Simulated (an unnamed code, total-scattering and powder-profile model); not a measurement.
**Local structure from G(r)**

The sample is crystalline Sc3TiB. G(r) = 4πr[ρ(r) − ρ₀] is calculated in real space: each pair gives a Gaussian of variance (Ui + Uj)(1 − δ₂/r² + Qbroad²r²) and weight bi bj/⟨b⟩², damped by exp(−(Qdamp r)²/2) and cut at Qmax. Settings: neutron weights (absorption by B left out), Uiso Ti 0.0145, Sc 0.0137, B 0.0186 Å², Qmax 35 Å⁻¹, Qdamp 0.017 Å⁻¹, Qbroad 0.01 Å⁻¹, δ₂ 0 Å², r up to 20.0 Å.

```text
 0.90  -0.55   1.00  -0.61   1.10  -0.67   1.20  -0.73
 1.30  -0.79   1.40  -0.85   1.50  -0.92   1.60  -0.98
 1.70  -1.03   1.80  -1.07   1.90  -1.04   2.00  -0.82
 2.10  -0.29   2.20   0.46   2.30   0.99   2.40   0.88
 2.50   0.15   2.60  -0.70   2.70  -1.30   2.80  -1.56
 2.90  -1.48   3.00  -0.78   3.10   0.87   3.20   3.08
 3.30   4.32   3.40   3.44   3.50   1.19   3.60  -0.83
 3.70  -1.93   3.80  -2.43   3.90  -2.73   4.00  -2.94
 4.10  -3.00   4.20  -2.87   4.30  -2.48   4.40  -1.60
 4.50  -0.05   4.60   1.60   4.70   2.17   4.80   1.25
 4.90  -0.05   5.00  -0.36   5.10   0.41   5.20   1.21
 5.30   1.13   5.40   0.54   5.50   0.76   5.60   2.33
 5.70   3.81   5.80   3.30   5.90   0.91   6.00  -1.58
 6.10  -3.00   6.20  -3.34   6.30  -2.73   6.40  -1.03
 6.50   1.44   6.60   3.21   6.70   3.09   6.80   1.80
 6.90   0.87   7.00   0.63   7.10   0.57   7.20   0.78
 7.30   1.40   7.40   1.51   7.50   0.12   7.60  -2.23
 7.70  -4.07   7.80  -4.53   7.90  -3.63   8.00  -2.04
 8.10  -0.82   8.20  -0.56   8.30  -0.84   8.40  -0.74
 8.50   0.35   8.60   2.52   8.70   4.54   8.80   4.34
 8.90   1.55   9.00  -1.76   9.10  -3.57   9.20  -3.59
 9.30  -2.63   9.40  -1.50   9.50  -0.51   9.60   0.41
 9.70   1.30   9.80   2.01   9.90   1.93  10.00   0.42
10.10  -1.76  10.20  -2.57  10.30  -0.82  10.40   2.25
10.50   4.11  10.60   3.69  10.70   2.12  10.80   0.80
10.90  -0.13  11.00  -1.22  11.10  -2.47  11.20  -2.79
11.30  -1.29  11.40   1.17  11.50   2.55  11.60   2.30
11.70   2.13  11.80   3.30
```
(pairs of r in Å and G in Å⁻²)

Q: Which pairs make the first peaks, at what distances and how many?

| maximum (Å) | G (Å⁻²) | heaviest pairs near it |
| --- | --- | --- |
| 2.33 | 1.0 | Sc–B 2.342 Å, 2 per Sc on average |
| 3.31 | 4.3 | Sc–Sc 3.313 Å, 8 per Sc on average; Ti–Sc 3.313 Å, 12 per Ti on average (negative weight) |

Weights bi bj/⟨b⟩² an atom pair: Ti–Ti 0.20, Ti–Sc -0.70, Ti–B -0.30, Sc–Sc 2.52, Sc–B 1.09, B–B 0.47.

Pairs of Ti with the other elements have negative weight and lower G where they fall.

Below the shortest distance G follows −4πρ₀r with ρ₀ = 0.0486 Å⁻³, a slope of -0.611 Å⁻³. The cut at Qmax adds ripples of period 2π/Qmax = 0.18 Å.

The structure:

Space group Pm-3m (no. 221), a = 4.6847 Å.

```
site  atom    x    y    z
  1a    Ti    0    0    0
  3c    Sc  1/2  1/2    0
  1b     B  1/2  1/2  1/2
```

A made-up structure: cell and coordinates come from a PBE relaxation of a made-up starting structure.

Measured cost: 6.1 s on 4 threads of Arm Neoverse V2, shared host (unnamed code, cell relaxation, PBE, Sc3TiB, 5 atoms, k-mesh 6×6×6, cutoff 420 eV).

[Logs are printed without paths, hosts, clocks, repeated set-up lines and the standing remarks that a program may print on its own settings, such as how far it seeks lower states.]

[A formula made up here can match a known compound.]
